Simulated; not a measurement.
Computed results, one entry a study.

### Core levels around C_Si in Si (Fd-3m)

The cell holds 64 atoms: 63 Si and 1 C. Cell: a = 10.940 Å, b = 10.940 Å, c = 10.940 Å, α = 90.0°, β = 90.0°, γ = 90.0°. It derives from Si (space group Fd-3m). Nearest the centre at fractional (0.500, 0.500, 0.500): C57 at 0.01 Å, Si61 at 2.03 Å, Si23 at 2.03 Å, Si38 at 2.04 Å, Si16 at 2.04 Å, Si58 at 3.77 Å, Si60 at 3.77 Å, Si59 at 3.77 Å.

| Property | Result |
| --- | --- |
| method | plane-wave PAW DFT, PBE; core-level binding energies by total-energy differences with a full core hole, atom by atom |
| program | unnamed code |
| settings | cutoff 420 eV, 1×1×1 k-mesh, smearing width 0.01 eV, host energy dense -635.809 eV/atom, host miss at planned k 0.103727 eV/atom, planned k 1x1x1 Gamma-centred, labelled Si_a: 0, C_b: 56, Si_c: 60, Si_d: 57, Si_e: 31, Si_f: 40, PAW set soft 2, cell from the host's, relaxed in a run of its own |
| cost | 1 run, 2.1 min in all on 4 threads of Arm Neoverse V1, shared host (the runs of this entry) |
| notes | One k-point samples the zone, so gaps and level spacings can miss the band edges. What this leaves open: sampling at the zone centre alone can move energies of charged and open-shell states by tenths of an eV or more in cells of this size; PBE makes the gap too small and tends to spread out bound carriers. |
| shift of Si 2p on Si61, 2.0 Å from the centre | +0.60 eV |
| shift of Si 2p on Si58, 3.8 Å from the centre | +0.05 eV |
| shift of Si 2p on Si32, 4.5 Å from the centre | -0.04 eV |
| shift of Si 2p on Si41, 5.5 Å from the centre | -0.01 eV |

The largest shift is +0.60 eV, on Si61: a higher binding energy, as for an atom that has lost valence charge or screens less. Total-energy differences hold the final-state screening. The far atom is only some ångströms off, so it stands for the bulk roughly; holes see their images.

[Hosts, paths, dates, database ids (printed as entryN), source tags and the programs' standing remarks are cut or masked in the printed files.]
